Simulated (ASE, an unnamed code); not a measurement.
# Random hcp alloy of Hf and Zr (288 atoms): cheaper and dearer calculations compared

One fixed geometry of random hcp alloy of Hf and Zr (288 atoms) is solved on a ladder of settings. A setting counts as converged where the r.m.s. difference of forces stays under 1 % of the r.m.s. force.

Method: Kohn-Sham DFT, PBE, PAW (set soft_2), plane waves, in the unnamed code.

### 1. The starting structure

The cell holds 288 atoms: 216 Hf and 72 Zr. Its edges and angles: a = 19.226 Å, b = 19.226 Å, c = 20.300 Å, α = 90.0°, β = 90.0°, γ = 120.0°. It derives from Hf (hcp) and Zr, repeated 6×6×4. Hcp Hf, 6 x 6 x 4 conventional cells, 72 of 288 Hf sites given to Zr at random (x = 0.250), lattice by Vegard's rule (a = 3.204 Å, c = 5.075 Å); not relaxed, displaced by a Gaussian of 0.02 Å.

Before any run, some limits are plain. The host structure and its lattice constant were typed by rule, without a check against the phase diagram. Only the Γ point is sampled, in a cell whose shortest periodic width is 17 Å. The levels lack spin–orbit coupling, which is large for the heavy elements here.

### 2. Plane-wave single point

This run is the reference for what follows, at a cutoff of 420 eV.

Contents of input.yaml:

```yaml
crystal:
  lattice:
    - [19.2258, 0.0, 0.0]
    - [-9.6129, 16.65003, 0.0]
    - [0.0, 0.0, 20.3]
  atoms:
    - { symbol: Hf, position: [0.00054, 0.00199, 0.99926] }
    - { symbol: Hf, position: [0.05582, 0.11218, 0.12353] }
    - { symbol: Hf, position: [0.00041, 0.00149, 0.25047] }
    - { symbol: Zr, position: [0.05674, 0.11157, 0.37429] }
    - { symbol: Hf, position: [0.00056, 0.00064, 0.49841] }
    - { symbol: Zr, position: [0.0561, 0.1121, 0.62486] }
    - { symbol: Hf, position: [0.99997, 0.99969, 0.74798] }
    - { symbol: Hf, position: [0.05852, 0.11274, 0.87317] }
    - { symbol: Hf, position: [0.99809, 0.16774, 0.00115] }
    - { symbol: Hf, position: [0.05567, 0.27855, 0.12569] }
    - { symbol: Hf, position: [0.00106, 0.16726, 0.24912] }
    - { symbol: Hf, position: [0.05449, 0.27607, 0.37397] }
    - { symbol: Zr, position: [0.99766, 0.16485, 0.49978] }
    - { symbol: Hf, position: [0.0565, 0.27949, 0.62284] }
    - { symbol: Hf, position: [0.00046, 0.16767, 0.74965] }
    - { symbol: Zr, position: [0.05629, 0.27925, 0.87466] }
    - { symbol: Hf, position: [0.99884, 0.33331, 0.00118] }
    - { symbol: Hf, position: [0.05551, 0.44497, 0.12379] }
    - { symbol: Zr, position: [0.99881, 0.33472, 0.25022] }
    - { symbol: Zr, position: [0.05717, 0.44534, 0.37846] }
    - { symbol: Hf, position: [0.00091, 0.33381, 0.50117] }
    - { symbol: Hf, position: [0.05575, 0.44341, 0.62622] }
    - { symbol: Zr, position: [0.00107, 0.33513, 0.75025] }
    - { symbol: Hf, position: [0.05395, 0.44463, 0.87413] }
    - { symbol: Hf, position: [0.00035, 0.50043, 0.99876] }
    - { symbol: Hf, position: [0.05558, 0.60997, 0.12552] }
    - { symbol: Hf, position: [0.99999, 0.50089, 0.24846] }
    - { symbol: Hf, position: [0.05411, 0.60926, 0.37484] }
    - { symbol: Hf, position: [0.99787, 0.49991, 0.49809] }
    - { symbol: Hf, position: [0.054, 0.60964, 0.62642] }
    - { symbol: Hf, position: [0.99944, 0.50103, 0.74883] }
    - { symbol: Hf, position: [0.05382, 0.60864, 0.87391] }
    [... 250 atom lines left out ...]
    - { symbol: Zr, position: [0.83486, 0.83465, 0.24958] }
    - { symbol: Hf, position: [0.88989, 0.94521, 0.37336] }
    - { symbol: Hf, position: [0.83195, 0.83372, 0.50055] }
    - { symbol: Hf, position: [0.8891, 0.94458, 0.62611] }
    - { symbol: Hf, position: [0.83354, 0.83582, 0.74891] }
    - { symbol: Hf, position: [0.89051, 0.94575, 0.87571] }
kpoints:
  mp_grid: { grid: [1, 1, 1] }
hamiltonian:
  xc: pbe
scf:
  occupations: { method: methfessel_paxton, width: 0.15 }
output:
  forces: true
  stress: true
  populations: true
  dos:
    method: { smearing: { sigma: 0.08 } }
    de: 0.1
    projected: { site_lists: { Hf: [Hf], Zr: [Zr] } }
  eigenvalues: true
  write_density: true
  write_potential: true
  volumetric_format: npy
```

Command:

```
> dft run input.yaml --threads 32 --pin off --max-ram 143360MiB --backend cuda --events-out ev --progress --plain --runs-dir out
```

Numbers of over 12 decimals in the logs are rounded to 6 here.

What it wrote:

```text
Engine: dft, aarch64-unknown-linux-gnu
Pseudopotentials: kind: paw
Pseudopotential: Hf, paw, valence charge 26, recommended cutoff 420 eV (normal), Hf.paw
Pseudopotential: Zr, paw, valence charge 12, recommended cutoff 420 eV (normal), Zr.paw
[... 5 lines on functional and potentials left out ...]
device memory: the entry about to start is reckoned to put 47.0 GiB on a device that reports 182.5 GiB free
GPU FFT provider: cuFFT
GPU libraries: cuBLAS 13.8.1, cuFFT 12.4.0, cuSOLVER 12.3.2
GPU matrix products: emulated (plane waves: as basis.precision tells), large ones in fixed point in workspaces of 1.00 GiB
Crystal: 288 atoms, lattice volume = 6498.236 Å³
Basis set: ecut = 420 eV, 126949 PW (Γ), exchange–correlation on 270×270×288 points (8 copies of the dense FFT grid, shifted against one another)
Bands: 3888, of which v1, the nominal top of the filled ones, is band 3240 counted from 1 (3239 counted from 0)
Symmetry: 1 space group operations
Space group: P1 (ITA 1), of the structure as read, at distance tolerance 1.9e-4 Å
k-points: 1
[... 5 lines on functional and potentials left out ...]
Initial density: superposition of atomic densities (neutral atoms: chi_scale 0, normalization atom), corrected by the library's trained network
Initial wavefunctions: pseudopotential atomic-orbital guess
GPU buffer pool allocated for 2624400 grid points (all kernels)
GPU transforms: local potential and band sums: pruned to the plane-wave sphere, on 135×135×135
Functional: x = pbe(κ = 0.804, μ = 0.219515), c = pbe(β = 0.066725)
SCF iter   1: F=—  HF=-3697045.024367 eV  |F-HF|=—  |Δ(HF+E_count)|=         —  Δρ=3.77e-3  dr2=5.17e0  ethr=1.77e-3  ⟨swp⟩=4.0  Hψ=11041  notcnv=0
preconditioner: auto → Kerker (q_TF=auto, 2.727 Å⁻¹)  [metal: Δε(μ)=0.001 eV  Ē_g=16.858 eV  σ=0.150 eV  W_gap=0.01  n_scr=2254 (ndim 8)  ℏωp=35.4 eV  f_vac=0.000  D(μ)=455.02/eV (n_scr^D=4918)]
SCF iter   2: F=—  HF=-3697044.956622 eV  |F-HF|=—  |Δ(HF+E_count)|=   6.77e-2  S|Δr|=    0.00e0  Δρ=2.08e-3  dr2=7.75e-1  ethr=7.97e-5  ⟨swp⟩=1.0  Hψ=4472  notcnv=0
SCF iter   3: F=—  HF=-3697044.999282 eV  |F-HF|=—  |Δ(HF+E_count)|=   4.27e-2  S|Δr|=    0.00e0  Δρ=7.04e-4  dr2=6.67e-2  ethr=1.20e-5  ⟨swp⟩=2.0  Hψ=4097  notcnv=0
SCF iter   4: F=—  HF=-3697045.027663 eV  |F-HF|=—  |Δ(HF+E_count)|=   2.84e-2  S|Δr|=    0.00e0  Δρ=3.91e-4  dr2=1.61e-2  ethr=1.03e-6  ⟨swp⟩=2.0  Hψ=6754  notcnv=0
SCF iter   5: F=—  HF=-3697044.963790 eV  |F-HF|=—  |Δ(HF+E_count)|=   6.39e-2  S|Δr|=    0.00e0  Δρ=1.41e-4  dr2=1.48e-3  ethr=2.48e-7  ⟨swp⟩=2.0  Hψ=5596  notcnv=0
SCF iter   6: F=—  HF=-3697044.964122 eV  |F-HF|=—  |Δ(HF+E_count)|=   3.32e-4  S|Δr|=    0.00e0  Δρ=4.11e-5  dr2=1.40e-4  ethr=2.29e-8  ⟨swp⟩=2.0  Hψ=6759  notcnv=0
SCF iter   7: F=—  HF=-3697045.001171 eV  |F-HF|=—  |Δ(HF+E_count)|=   3.70e-2  S|Δr|=    0.00e0  Δρ=2.05e-5  dr2=4.12e-5  ethr=2.16e-9  ⟨swp⟩=2.0  Hψ=7136  notcnv=0
SCF iter   8: F=—  HF=-3697045.002702 eV  |F-HF|=—  |Δ(HF+E_count)|=   1.53e-3  S|Δr|=    0.00e0  Δρ=8.59e-6  dr2=7.37e-6  ethr=6.36e-10  ⟨swp⟩=5.0  Hψ=12301  notcnv=0
SCF iter   9: F=—  HF=-3697045.002698 eV  |F-HF|=—  |Δ(HF+E_count)|=   4.31e-6  S|Δr|=    0.00e0  Δρ=2.53e-6  dr2=6.68e-7  ethr=1.14e-10  ⟨swp⟩=3.0  Hψ=9411  notcnv=0
SCF iter  10: F=—  HF=-3697045.002698 eV  |F-HF|=—  |Δ(HF+E_count)|=   5.12e-8  S|Δr|=    0.00e0  Δρ=1.12e-6  dr2=1.17e-7  ethr=1.54e-12  ⟨swp⟩=23.0  Hψ=47677  notcnv=0
SCF iter  11: F=—  HF=-3697045.002698 eV  |F-HF|=—  |Δ(HF+E_count)|=   1.21e-8  S|Δr|=    0.00e0  Δρ=8.84e-7  dr2=1.20e-7  ethr=1.54e-12  ⟨swp⟩=13.0  Hψ=39518  notcnv=0
SCF iter  12: F=-3697045.002698 eV  HF=-3697045.002698 eV  |F-HF|=3.26e-9  |Δ(HF+E_count)|=   7.54e-8  S|Δr|=    0.00e0  Δρ=2.49e-7  dr2=5.59e-9  ethr=1.54e-12  ⟨swp⟩=9.0  Hψ=31908  notcnv=0
SCF 1 converged in 12 iterations: F = -3697045.002698 eV  dr2 = 5.59e-9
  greatest PAW one-centre occupation: 0.999 electrons in one spin orbital (limit 2), on the Hf atom at site 214 (counted from 0), in its partial waves of l = 0
SCF converged after 12 iterations
Stability not checked: this state was not tested for a lower state beside it, because cold or Methfessel-Paxton smearing, or corrected tetrahedra, fill the levels in a way that the test cannot read (fill_not_monotonic; see scf.lower_state_search)
Free energy (F): -3697045.002698 eV
Harris-Foulkes:  -3697045.002698 eV  (|F-HF|=3.26e-9)
Internal energy: -3697044.379702 eV  (E = F + TS)
E sigma→0 (E₀):  -3697044.846949 eV
Entropy (-TS):   -0.622996 eV (-2.163 meV/atom)
Fermi energy:    18.483405 eV
Step filling:    the computed levels leave a gap of 0.0042 eV = 0.0 smearing widths at the electron count; against every level under it full and every level over it empty, smearing changes F+E_penalty+E_count by -448.281 meV and its σ→0 estimate by -292.532 meV
--- Per-component energies (eV) ---
  E_band       = -3732.608391
  E_kinetic    = 115618.087545
  E_local      = -1265439.988904  (includes V_loc(G=0)·N_el)
  E_nonlocal   = -262988.125687
  E_hartree    = 589497.187867
  E_xc         = -76470.720159
  E_vxc        = -71252.765228  (∫ρ·V_xc dr)
  E_paw        = -1709101.034370  (= ΣΔE_a)
  E_vpaw       = 301335.832099  (= ΣTr[D̂ρ^β])
  E_aug_tail   = 0.001512  (compensation charges beyond the density's cutoff)
  E_ewald      = -1088159.787505
  E_smearing   = -0.622996  (= −TS)
  E_closure    = -0.000000  (closes the sum)
  Σ components = -3697045.002698   (vs F -3697045.002698, Δ=0.00e0)
--- Forces (eV/Å), atoms counted from 1 ---
[... 288 lines of forces left out ...]
  max |Σ_I F_I| component: 2.50e-6 eV/Å
--- Stress (GPa, compression-positive) ---
        0.665007       0.022003      -0.007316
        0.022003       0.686372       0.001287
       -0.007316       0.001287       1.441402
  P = ⅓ Tr σ = 0.9309 GPa (9.309 kbar)
--- Band table (eV) ---
[... left out ...]
--- Löwdin populations: 288 sites ---
  site symbol       q [e]
[... 288 lines, one an atom, left out ...]
  spilling = 0.003459 (of n_electrons = 6480.000000)
```

It took 21 s on 1 × NVIDIA GB200 with 32 threads of Arm Neoverse V2, shared host; peak memory 6.2 GiB.

The column dr2 measures how far the density is from self-consistency, as an energy; F and HF (Harris–Foulkes) agree once it is small.

That memory is the host's; the program planned up to 47 GiB on the GPU. Forces of this run were stored rounded, and per-atom blocks of the log weren't kept.

Numbers from this run:

```
free energy                             : -3697045.0027 eV
free energy per atom                    : -12836.9618 eV/atom
SCF cycles                              : 12
pressure                                : 0.9309 GPa
r.m.s. force component                  : 0.1701 eV/Å
longest force                           : 0.6059 eV/Å
Fermi energy                            : 18.48 eV
levels partly filled by over 2 per cent : 48
spilling of the projection              : 0.003459
```

The r.m.s. force component of 0.17 eV/Å and the pressure of 0.93 GPa set the scale for the differences below.

### 3. Functional revPBE

This functional strengthens the gradient correction of exchange, which tends to weaken binding against PBE.

This step: Kohn-Sham DFT, revPBE, PAW (set soft_2), plane waves (unnamed code).

input.yaml, the sections that differ from step 2:

```yaml
hamiltonian:
  xc: revpbe
output:
  forces: true
  stress: true
  populations: true
  dos:
    method: { smearing: { sigma: 0.1 } }
    de: 0.1
    projected: { site_lists: { Hf: [Hf], Zr: [Zr] } }
  eigenvalues: true
# crystal, kpoints, scf: as in step 2
```

What it wrote:

```text
[...]
GPU FFT provider: cuFFT
GPU libraries: cuBLAS 13.8.1, cuFFT 12.4.0, cuSOLVER 12.3.2
[...]
Crystal: 288 atoms, lattice volume = 6498.236 Å³
Basis set: ecut = 420 eV, 126949 PW (Γ), exchange–correlation on 270×270×288 points (8 copies of the dense FFT grid, shifted against one another)
Bands: 3888, of which v1, the nominal top of the filled ones, is band 3240 counted from 1 (3239 counted from 0)
Symmetry: 1 space group operations
[...]
k-points: 1
[...]
GPU buffer pool allocated for 2624400 grid points (all kernels)
[...]
SCF iter   1: F=—  HF=-3699304.209669 eV  |F-HF|=—  |Δ(HF+E_count)|=         —  Δρ=4.42e-3  dr2=6.31e0  ethr=1.77e-3
[...]
SCF iter  10: F=—  HF=-3699304.250263 eV  |F-HF|=—  |Δ(HF+E_count)|=   4.00e-8  S|Δr|=    0.00e0  Δρ=9.56e-7  dr2=1.00e-7  ethr=1.38e-11
SCF iter  11: F=-3699304.250263 eV  HF=-3699304.250263 eV  |F-HF|=3.91e-8  |Δ(HF+E_count)|=   3.17e-8  S|Δr|=    0.00e0  Δρ=4.40e-7  dr2=3.04e-8  ethr=1.54e-12
SCF 1 converged in 11 iterations: F = -3699304.250263 eV  dr2 = 3.04e-8
[...]
SCF converged after 11 iterations
[...]
Free energy (F): -3699304.250263 eV
[...]
Internal energy: -3699303.539811 eV  (E = F + TS)
E sigma→0 (E₀):  -3699304.072650 eV
Entropy (-TS):   -0.710452 eV (-2.467 meV/atom)
Fermi energy:    18.555908 eV
[...]
Σ components = -3699304.250263   (vs F -3699304.250263, Δ=0.00e0)
--- Forces (eV/Å), atoms counted from 1 ---
[... 288 lines of forces left out ...]
  max |Σ_I F_I| component: 8.28e-6 eV/Å
--- Stress (GPa, compression-positive) ---
        2.633406       0.023374      -0.007133
        0.023374       2.657946       0.000077
       -0.007133       0.000077       3.476119
  P = ⅓ Tr σ = 2.9225 GPa (29.225 kbar)
--- Band table (eV) ---
[... left out ...]
--- Löwdin populations: 288 sites ---
  site symbol       q [e]
[... 288 lines, one an atom, left out ...]
  spilling = 0.003566 (of n_electrons = 6480.000000)
```

Run time: 15 s. Hardware: 1 × NVIDIA GB200 with 32 threads; peak memory 6.4 GiB.

That memory is the host's; the program planned up to 47 GiB on the GPU.

Forces differ from the reference by 5.8 meV/Å r.m.s., 3.4 % of their size; the pressure by +2.0 GPa.

### 4. Accuracy low

The program's preset is set to low. The cutoff stays at 420 eV, so this doesn't test the plane-wave basis.

This step: Kohn-Sham DFT, PBE, PAW (set soft_2), plane waves (unnamed code).

input.yaml, the sections that differ from step 3:

```yaml
hamiltonian:
  xc: pbe
output:
  forces: true
  stress: true
  populations: intrinsic
  dos:
    method: { smearing: { sigma: 0.15 } }
    de: 0.1
    projected: { site_lists: { Hf: [Hf], Zr: [Zr] } }
  eigenvalues: true
accuracy: low
# crystal, kpoints, scf: as in step 3
```

What it wrote:

```text
[...]
GPU FFT provider: cuFFT
GPU libraries: cuBLAS 13.8.1, cuFFT 12.4.0, cuSOLVER 12.3.2
[...]
Crystal: 288 atoms, lattice volume = 6498.236 Å³
Basis set: ecut = 420 eV, 126949 PW (Γ), exchange–correlation on 270×270×288 points (8 copies of the dense FFT grid, shifted against one another)
Bands: 3888, of which v1, the nominal top of the filled ones, is band 3240 counted from 1 (3239 counted from 0)
Symmetry: 1 space group operations
[...]
k-points: 1
[...]
GPU buffer pool allocated for 2624400 grid points (all kernels)
[...]
SCF iter   1: F=—  HF=-3697045.024367 eV  |F-HF|=—  |Δ(HF+E_count)|=         —  Δρ=3.77e-3  dr2=5.17e0  ethr=1.77e-3
[...]
SCF iter  12: F=-3697045.002698 eV  HF=-3697045.002698 eV  |F-HF|=1.40e-9  |Δ(HF+E_count)|=   7.59e-8  S|Δr|=    0.00e0  Δρ=2.50e-7  dr2=5.60e-9  ethr=1.54e-12
SCF 1 converged in 12 iterations: F = -3697045.002698 eV  dr2 = 5.60e-9
[...]
SCF converged after 12 iterations
[...]
Free energy (F): -3697045.002698 eV
[...]
Internal energy: -3697044.379702 eV  (E = F + TS)
E sigma→0 (E₀):  -3697044.846949 eV
Entropy (-TS):   -0.622996 eV (-2.163 meV/atom)
Fermi energy:    18.483405 eV
[...]
--- Forces (eV/Å), atoms counted from 1 ---
[... 288 lines of forces left out ...]
  max |Σ_I F_I| component: 2.56e-6 eV/Å
--- Stress (GPa, compression-positive) ---
        0.665007       0.022003      -0.007316
        0.022003       0.686371       0.001287
       -0.007316       0.001287       1.441401
  P = ⅓ Tr σ = 0.9309 GPa (9.309 kbar)
--- Band table (eV) ---
[... left out ...]
--- intrinsic populations: 288 sites ---
  site symbol       q [e]
[... 288 lines, one an atom, left out ...]
  spilling = -0.000000 (of n_electrons = 6480.000000)
```

Run time: 17 s. Hardware: 1 × NVIDIA GB200 with 32 threads; peak memory 6.4 GiB.

That memory is the host's; the program planned up to 47 GiB on the GPU.

Forces differ from the reference by 0 meV/Å r.m.s., 0 % of their size. The change had no effect here: energy, forces and cycles are those of the reference.

(Continued in part 2 of 3.)

[Logs are printed without paths, hosts, clocks, repeated set-up lines and the standing remarks that a program may print on its own settings, such as how far it seeks lower states.]

[Hosts, paths, dates, database ids (printed as entryN), source tags and the programs' standing remarks are cut or masked in the printed files.]
